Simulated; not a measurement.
# Squeezing and shearing random alloy of the zinc-blende GaP-InP line, x = 0.625 (64 atoms)

How stiff is random alloy of the zinc-blende GaP-InP line, x = 0.625 (64 atoms), and how do its levels respond to strain?

Method: Kohn-Sham DFT, RPBE, PAW (set soft_2), plane waves.

## Step 1: Starting point

The cell holds 64 atoms: 12 Ga, 32 P and 20 In. Its edges and angles: a = 11.582 Å, b = 11.582 Å, c = 11.582 Å, α = 90.0°, β = 90.0°, γ = 90.0°. It derives from GaP and InP. Zinc-blende GaP-InP: 64 atoms, 20 of 32 Ga sites given to In at random, cell and internal coordinates interpolated linearly between the end members (Vegard's rule); not relaxed, displaced by a Gaussian of 0.02 Å. Lattice constants are starting values near those of PBE.

Limits known from the start: Only the Γ point is sampled.

## Step 2: Single point at the start

The forces at the start show how far the geometry lies from a minimum of this functional.

input.yaml reads:

```yaml
crystal:
  lattice:
    - [11.5825, 0.0, 0.0]
    - [0.0, 11.5825, 0.0]
    - [0.0, 0.0, 11.5825]
  atoms:
    - { symbol: Ga, position: [0.0028, 0.99894, 0.99909] }
    - { symbol: P, position: [0.12315, 0.12649, 0.12103] }
    - { symbol: In, position: [0.00301, 0.24869, 0.25055] }
    - { symbol: P, position: [0.12457, 0.37752, 0.37144] }
    - { symbol: In, position: [0.24944, 0.99934, 0.25196] }
    - { symbol: P, position: [0.3731, 0.1247, 0.37348] }
    - { symbol: In, position: [0.25007, 0.25101, 0.9981] }
    - { symbol: P, position: [0.37698, 0.37656, 0.12587] }
    - { symbol: In, position: [0.00156, 0.99882, 0.49979] }
    - { symbol: P, position: [0.12338, 0.12454, 0.62592] }
    - { symbol: Ga, position: [0.99881, 0.24931, 0.74881] }
    - { symbol: P, position: [0.12354, 0.37384, 0.87498] }
    - { symbol: In, position: [0.24807, 0.0004, 0.75287] }
    - { symbol: P, position: [0.37628, 0.12467, 0.87347] }
    - { symbol: In, position: [0.24871, 0.25292, 0.50009] }
    - { symbol: P, position: [0.3739, 0.37533, 0.62863] }
    - { symbol: Ga, position: [0.00021, 0.50107, 0.00052] }
    - { symbol: P, position: [0.12439, 0.62303, 0.1244] }
    - { symbol: Ga, position: [0.99964, 0.75101, 0.25145] }
    - { symbol: P, position: [0.12661, 0.87549, 0.37653] }
    - { symbol: In, position: [0.2487, 0.50216, 0.25089] }
    - { symbol: P, position: [0.37449, 0.62584, 0.37487] }
    - { symbol: In, position: [0.25195, 0.75262, 0.00377] }
    - { symbol: P, position: [0.37259, 0.87251, 0.12413] }
    - { symbol: In, position: [0.00028, 0.50151, 0.50055] }
    - { symbol: P, position: [0.12151, 0.62447, 0.62643] }
    - { symbol: In, position: [0.0004, 0.75132, 0.74962] }
    - { symbol: P, position: [0.12465, 0.87532, 0.87571] }
    - { symbol: In, position: [0.25034, 0.50021, 0.74884] }
    - { symbol: P, position: [0.37565, 0.62521, 0.87695] }
    - { symbol: Ga, position: [0.25207, 0.75032, 0.49935] }
    - { symbol: P, position: [0.3739, 0.87573, 0.62513] }
    - { symbol: Ga, position: [0.49941, 8.0e-05, 0.99893] }
    - { symbol: P, position: [0.62621, 0.12423, 0.12711] }
    - { symbol: In, position: [0.5007, 0.25102, 0.24811] }
    - { symbol: P, position: [0.62529, 0.37628, 0.37335] }
    - { symbol: In, position: [0.74954, 6.0e-05, 0.24763] }
    - { symbol: P, position: [0.87554, 0.12646, 0.37352] }
    - { symbol: In, position: [0.75061, 0.24773, 0.99993] }
    - { symbol: P, position: [0.87221, 0.37694, 0.12571] }
    - { symbol: In, position: [0.49996, 0.99866, 0.5022] }
    - { symbol: P, position: [0.6284, 0.12179, 0.62713] }
    - { symbol: In, position: [0.50281, 0.25058, 0.74793] }
    - { symbol: P, position: [0.62649, 0.37469, 0.87396] }
    - { symbol: Ga, position: [0.74788, 0.00095, 0.75137] }
    - { symbol: P, position: [0.87392, 0.1259, 0.87302] }
    - { symbol: In, position: [0.75138, 0.25008, 0.49968] }
    - { symbol: P, position: [0.87482, 0.3765, 0.6263] }
    - { symbol: In, position: [0.50091, 0.50024, 0.00013] }
    - { symbol: P, position: [0.62607, 0.6254, 0.12618] }
    - { symbol: Ga, position: [0.49946, 0.7458, 0.25179] }
    - { symbol: P, position: [0.62878, 0.87576, 0.37483] }
    - { symbol: Ga, position: [0.74976, 0.49979, 0.25003] }
    - { symbol: P, position: [0.87306, 0.62411, 0.37328] }
    - { symbol: Ga, position: [0.75043, 0.74949, 0.00086] }
    - { symbol: P, position: [0.8747, 0.8767, 0.12537] }
    - { symbol: In, position: [0.50378, 0.49673, 0.49888] }
    - { symbol: P, position: [0.62656, 0.62937, 0.62457] }
    - { symbol: Ga, position: [0.50008, 0.74961, 0.7523] }
    - { symbol: P, position: [0.6245, 0.87617, 0.87445] }
    - { symbol: Ga, position: [0.7478, 0.50054, 0.75087] }
    - { symbol: P, position: [0.87723, 0.62481, 0.87393] }
    - { symbol: In, position: [0.75097, 0.75042, 0.50048] }
    - { symbol: P, position: [0.87487, 0.877, 0.62564] }
kpoints:
  mp_grid: { grid: [1, 1, 1] }
hamiltonian:
  xc: rpbe
scf:
  occupations: { method: fixed }
output:
  forces: true
```

The run is started by

```bash
$ dft run input.yaml --threads 4 --pin off --max-ram 8192MiB --backend cpu --events-out ev --progress --plain --runs-dir out
```

Numbers of over 12 decimals in the logs are rounded to 6 here.

Log:

```text
[...]
Pseudopotentials: kind: paw
Pseudopotential: Ga, paw, valence charge 13, recommended cutoff 420 eV (normal), Ga.paw
Pseudopotential: P, paw, valence charge 5, recommended cutoff 420 eV (normal), P.paw
Pseudopotential: In, paw, valence charge 13, recommended cutoff 420 eV (normal), In.paw
[... 5 lines on functional and potentials left out ...]
Crystal: 64 atoms, lattice volume = 1553.842 Å³
Basis set: ecut = 420 eV, 30551 PW (Γ), exchange–correlation on 160×160×160 points (8 copies of the dense FFT grid, shifted against one another)
Bands: 352, of which v1, the nominal top of the filled ones, is band 288 counted from 1 (287 counted from 0)
Symmetry: 1 space group operations
Space group: P1 (ITA 1), of the structure as read, at distance tolerance 1.2e-4 Å
k-points: 1
[... 10 lines on functional and potentials left out ...]
Initial density: superposition of atomic densities (neutral atoms: chi_scale 0, normalization atom), corrected by the library's trained network
Initial wavefunctions: pseudopotential atomic-orbital guess
[...]
SCF iter   1: F=—  HF=-181886.864645 eV  |F-HF|=—  |Δ(HF+E_count)|=         —  Δρ=3.65e-3  dr2=1.50e-1  ethr=1.77e-3  ⟨swp⟩=5.0  Hψ=1245  notcnv=0  defer=59
preconditioner: auto → Resta (q_TF=auto, 2.312 Å⁻¹)  ε∞=3.8  [insulator: Δε(μ)=0.782 eV  Ē_g=13.566 eV  n_scr=340 (ndim 8)  ℏωp=22.6 eV  f_vac=0.023  ε∞_Penn≈3.8]
[...]
SCF iter   7: F=—  HF=-181886.829685 eV  |F-HF|=—  |Δ(HF+E_count)|=   4.04e-4  Δρ=7.65e-6  dr2=1.50e-6  ethr=3.08e-9  ⟨swp⟩=3.0  Hψ=434  notcnv=0  defer=62
SCF iter   8: F=-181886.829688 eV  HF=-181886.829688 eV  |F-HF|=1.88e-7  |Δ(HF+E_count)|=   2.53e-6  Δρ=2.12e-6  dr2=8.82e-8  ethr=1.74e-11  ⟨swp⟩=4.0  Hψ=1321  notcnv=0
SCF 1 converged in 8 iterations: F = -181886.829688 eV  dr2 = 8.82e-8
[...]
SCF converged after 8 iterations
Free energy (F): -181886.829688 eV
Harris-Foulkes:  -181886.829688 eV  (|F-HF|=1.88e-7)
Internal energy: -181886.829688 eV  (E = F + TS)
E sigma→0 (E₀):  -181886.829688 eV
Fermi energy:    6.711757 eV
--- Per-component energies (eV) ---
[...]
Σ components = -181886.829688   (vs F -181886.829688, Δ=0.00e0)
--- Forces (eV/Å), atoms counted from 1 ---
  atom   1  Ga    -0.30411126     0.08299371    -0.08361662
  atom   2  P     -0.29979580    -1.02171577    -0.37057601
  atom   3  In    -0.43939829     0.27974946    -0.31723709
  atom   4  P      0.02258171    -0.13584624     0.51514208
[...]
atom  64  P     -0.72976298     0.61141649     0.70130290
  max |Σ_I F_I| component: 1.75e-5 eV/Å
```

Run time: 13 s. Hardware: 4 threads of Arm Neoverse V1, shared host; peak memory 1.8 GiB.

The column dr2 measures how far the density is from self-consistency, as an energy; F and HF (Harris–Foulkes) agree once it is small.

The r.m.s. force at the start is 0.53 eV/Å.

## Step 3: Cell and atoms relaxed

The cell is relaxed with the atoms, since the starting lattice needn't suit this functional.

input.yaml reads:

```yaml
crystal:
  lattice:
    - [11.5825, 0.0, 0.0]
    - [0.0, 11.5825, 0.0]
    - [0.0, 0.0, 11.5825]
  atoms:
    [... the 64 atom lines of step 2 ...]
kpoints:
  mp_grid: { grid: [1, 1, 1] }
hamiltonian:
  xc: rpbe
scf:
  occupations: { method: fixed }
output:
  forces: true
relax:
  f_tol: 0.05
  max_steps: 150
  cell: {}
```

Log:

```text
[...]
Crystal: 64 atoms, lattice volume = 1553.842 Å³
Basis set: ecut = 420 eV, 30551 PW (Γ), exchange–correlation on 160×160×160 points (8 copies of the dense FFT grid, shifted against one another)
Bands: 352, of which v1, the nominal top of the filled ones, is band 288 counted from 1 (287 counted from 0)
Symmetry: 1 space group operations
[...]
k-points: 1
[...]
SCF iter   1: F=—  HF=-181886.864645 eV  |F-HF|=—  |Δ(HF+E_count)|=         —  Δρ=3.65e-3  dr2=1.50e-1  ethr=1.77e-3  ⟨swp⟩=5.0  Hψ=1245  notcnv=0  defer=59
[...]
SCF iter   7: F=—  HF=-181886.829685 eV  |F-HF|=—  |Δ(HF+E_count)|=   4.01e-4  Δρ=7.65e-6  dr2=1.50e-6  ethr=3.08e-9  ⟨swp⟩=3.0  Hψ=434  notcnv=0  defer=62
SCF iter   8: F=-181886.829688 eV  HF=-181886.829688 eV  |F-HF|=1.88e-7  |Δ(HF+E_count)|=   2.53e-6  Δρ=2.12e-6  dr2=8.81e-8  ethr=1.74e-11  ⟨swp⟩=4.0  Hψ=1321  notcnv=0
SCF 1 converged in 8 iterations: F = -181886.829688 eV  dr2 = 8.81e-8
[...]
relax step   1: F+E_penalty+E_count = -181886.82968783 eV  Δ(F+E_penalty+E_count) = +0.000e0 eV  max|allowed force component| = 1.957e0 eV/Å  Δτ_max = 0.0000 Å  P = +2.791 GPa  Ω = 1553.842 Å³  (8 SCF iters, dr2 threshold 1.00e-7 eV, accepted)
[...]
relax step   2: F+E_penalty+E_count = -181889.91053175 eV  Δ(F+E_penalty+E_count) = -3.081e0 eV  max|allowed force component| = 1.728e-1 eV/Å  Δτ_max = 0.1985 Å  P = -0.875 GPa  Ω = 1622.659 Å³  energy of the carried Pulay correction = -1.599e-2 eV  (8 SCF iters, dr2 threshold 6.40e-6 eV, accepted)
[...]
relax step   3: F+E_penalty+E_count = -181890.02754758 eV  Δ(F+E_penalty+E_count) = -1.170e-1 eV  max|allowed force component| = 5.198e-2 eV/Å  Δτ_max = 0.0332 Å  P = +0.153 GPa  Ω = 1595.539 Å³  energy of the carried Pulay correction = -9.771e-3 eV  (7 SCF iters, dr2 threshold 2.34e-6 eV, accepted)
[...]
relax step   4: F+E_penalty+E_count = -181890.03065058 eV  Δ(F+E_penalty+E_count) = -3.103e-3 eV  max|allowed force component| = 6.441e-3 eV/Å  Δτ_max = 0.0074 Å  P = -0.000 GPa  Ω = 1599.330 Å³  energy of the carried Pulay correction = -1.065e-2 eV  (6 SCF iters, dr2 threshold 1.69e-7 eV, accepted)
[...]
relax step   5: F+E_penalty+E_count = -181890.04039098 eV  Δ(F+E_penalty+E_count) = -9.740e-3 eV  max|allowed force component| = 6.426e-3 eV/Å  Δτ_max = 0.0000 Å  P = +0.000 GPa  Ω = 1599.330 Å³  stress off target by 7.64e-3 GPa  SCF on the basis re-selected at this cell (its energy is not comparable with the rows above)  (8 SCF iters)
basis re-selected at this cell: Δ(F+E_penalty+E_count) = -9.740e-3 eV, ΔP = +0.000 GPa vs the last step (what re-selecting the basis moved, of the pressure what is left beyond the Pulay correction that the steps carried, after the strain that the cell walked since its last selection, [...]
SCF converged after 8 iterations
Free energy (F): -181890.040391 eV
[...]
Internal energy: -181890.040391 eV  (E = F + TS)
E sigma→0 (E₀):  -181890.040391 eV
Fermi energy:    6.344172 eV
[...]
Σ components = -181890.040391   (vs F -181890.040391, Δ=0.00e0)
--- Forces (eV/Å), atoms counted from 1 ---
  atom   1  Ga     0.00022307    -0.00139521     0.00097156
  atom   2  P     -0.00020764    -0.00154623    -0.00014790
  atom   3  In     0.00267411     0.00248831     0.00044947
  atom   4  P     -0.00164128    -0.00007839    -0.00048542
[...]
atom  64  P      0.00040420     0.00109696    -0.00071506
  max |Σ_I F_I| component: 3.94e-7 eV/Å
--- Stress (GPa, compression-positive) ---
        0.000509       0.006307      -0.003523
        0.006307       0.000256       0.001349
       -0.003523       0.001349      -0.000587
  P = ⅓ Tr σ = 0.0001 GPa (0.001 kbar)
--- Relaxed structure (4 steps of the walk, 4 accepted, 1 SCFs on fresh bases) ---
  F+E_penalty+E_count = -181890.04039098 eV   max|allowed force component| = 6.426e-3 eV/Å   (the final SCF, on the basis selected at the relaxed cell)
  cell:  # Å, volume = 1599.3301 Å³
    - [11.692463, 0.000118529, 0.000795346]
    - [0.000118529, 11.698288, 0.000766956]
    - [0.000795346, 0.000766956, 11.692565]
  atoms:
    - { symbol: Ga, position: [-0.00370171, 0.996893, 0.997286] }
    - { symbol: P, position: [0.115716, 0.115032, 0.118170] }
    - { symbol: In, position: [-0.00293642, 0.251811, 0.245209] }
    - { symbol: P, position: [0.124449, 0.375455, 0.374166] }
[...]
- { symbol: P, position: [0.866571, 0.879659, 0.632066] }
```

Wall time 66 s (4 threads); peak memory 1.8 GiB.

The relaxation converged after 4 steps, with a largest force component of 0.0064 eV/Å.

## Step 4: Single point at the relaxed geometry

The electronic structure is read at the final geometry, in a run of its own.

input.yaml reads:

```yaml
crystal:
  lattice:
    - [11.69246, 0.00012, 0.0008]
    - [0.00012, 11.69829, 0.00077]
    - [0.0008, 0.00077, 11.69257]
  atoms:
    - { symbol: Ga, position: [0.9963, 0.99689, 0.99729] }
    - { symbol: P, position: [0.11572, 0.11503, 0.11817] }
    - { symbol: In, position: [0.99706, 0.25181, 0.24521] }
    - { symbol: P, position: [0.12445, 0.37546, 0.37417] }
    - { symbol: In, position: [0.25006, 0.99328, 0.24784] }
    - { symbol: P, position: [0.37471, 0.12376, 0.3762] }
    [... 52 atom lines left out ...]
    - { symbol: Ga, position: [0.50422, 0.75082, 0.75265] }
    - { symbol: P, position: [0.62792, 0.87319, 0.87616] }
    - { symbol: Ga, position: [0.7518, 0.50255, 0.75609] }
    - { symbol: P, position: [0.86715, 0.62086, 0.88226] }
    - { symbol: In, position: [0.74826, 0.74807, 0.50053] }
    - { symbol: P, position: [0.86657, 0.87966, 0.63207] }
kpoints:
  mp_grid: { grid: [1, 1, 1] }
hamiltonian:
  xc: rpbe
scf:
  occupations: { method: fixed }
output:
  forces: true
  stress: true
  populations: intrinsic
  dos:
    method: { smearing: { sigma: 0.08 } }
    de: 0.1
    projected: { site_lists: { Ga: [Ga], In: [In], P: [P] } }
  eigenvalues: true
  write_density: true
  write_potential: true
  volumetric_format: npy
```

Log:

```text
[...]
Crystal: 64 atoms, lattice volume = 1599.331 Å³
Basis set: ecut = 420 eV, 31363 PW (Γ), exchange–correlation on 160×160×160 points (8 copies of the dense FFT grid, shifted against one another)
Bands: 352, of which v1, the nominal top of the filled ones, is band 288 counted from 1 (287 counted from 0)
Symmetry: 1 space group operations
[...]
k-points: 1
[...]
SCF iter   1: F=—  HF=-181890.078636 eV  |F-HF|=—  |Δ(HF+E_count)|=         —  Δρ=3.71e-3  dr2=1.62e-1  ethr=1.77e-3  ⟨swp⟩=5.0  Hψ=1294  notcnv=0  defer=59
[...]
SCF iter   9: F=-181890.040389 eV  HF=-181890.040389 eV  |F-HF|=1.52e-8  |Δ(HF+E_count)|=   4.74e-7  Δρ=1.53e-6  dr2=3.48e-8  ethr=1.74e-11  ⟨swp⟩=26.0  Hψ=3821  notcnv=0
SCF 1 converged in 9 iterations: F = -181890.040389 eV  dr2 = 3.48e-8
[...]
SCF converged after 9 iterations
Free energy (F): -181890.040389 eV
[...]
Internal energy: -181890.040389 eV  (E = F + TS)
E sigma→0 (E₀):  -181890.040389 eV
Fermi energy:    6.344194 eV
[...]
--- Forces (eV/Å), atoms counted from 1 ---
  atom   1  Ga     0.00017137    -0.00120320     0.00078491
  atom   2  P     -0.00058093    -0.00152868     0.00027143
  atom   3  In     0.00336316     0.00260339     0.00047375
  atom   4  P     -0.00220199    -0.00075965    -0.00065034
  atom   5  In     0.00239960     0.00166517     0.00058128
  atom   6  P      0.00083903    -0.00084459    -0.00199530
  atom   7  In    -0.00129681     0.00057060     0.00355396
  atom   8  P      0.00004808    -0.00360028    -0.00331358
  atom   9  In     0.00101504     0.00273096    -0.00086990
  atom  10  P     -0.00014455    -0.00285896     0.00265259
  atom  11  Ga     0.00092342     0.00140703    -0.00049804
  atom  12  P      0.00126531    -0.00084862    -0.00102989
  atom  13  In     0.00125566    -0.00083851    -0.00109591
  atom  14  P     -0.00159692    -0.00017661    -0.00051798
[...]
atom  63  In    -0.00142902    -0.00222855     0.00007013
  atom  64  P      0.00053204     0.00098802    -0.00153321
  max |Σ_I F_I| component: 7.88e-6 eV/Å
--- Stress (GPa, compression-positive) ---
        0.000501       0.006281      -0.003793
        0.006281       0.000255       0.001378
       -0.003793       0.001378      -0.000612
  P = ⅓ Tr σ = 0.0000 GPa (0.000 kbar)
--- Band table (eV) ---
[...]
--- intrinsic populations: 64 sites ---
  site symbol       q [e]
     0     Ga     12.9254
     1      P      5.2565
     2     In     12.6889
[...]
63      P      5.2526
  spilling = 0.000000 (of n_electrons = 576.000000)
```

Run time: 26 s. Hardware: 4 threads; peak memory 1.9 GiB; 1.7 min of CPU time.

Read from the output:

```yaml
free_energy: -181890.0404 eV
free_energy_per_atom: -2842.0319 eV/atom
scf_cycles: 9
pressure: 4.81e-5 GPa
r_m_s_force_component: 0.00176 eV/Å
longest_force: 0.0067 eV/Å
fermi_energy: 6.344 eV
spacing_of_highest_filled_and_lowest_empty_level: 0.6227 eV
```

(Part 1 of 3 ends here.)

[Logs are printed without paths, hosts, clocks, repeated set-up lines and the standing remarks that a program may print on its own settings, such as how far it seeks lower states.]

[Hosts, paths, dates, database ids (printed as entryN), source tags and the programs' standing remarks are cut or masked in the printed files.]
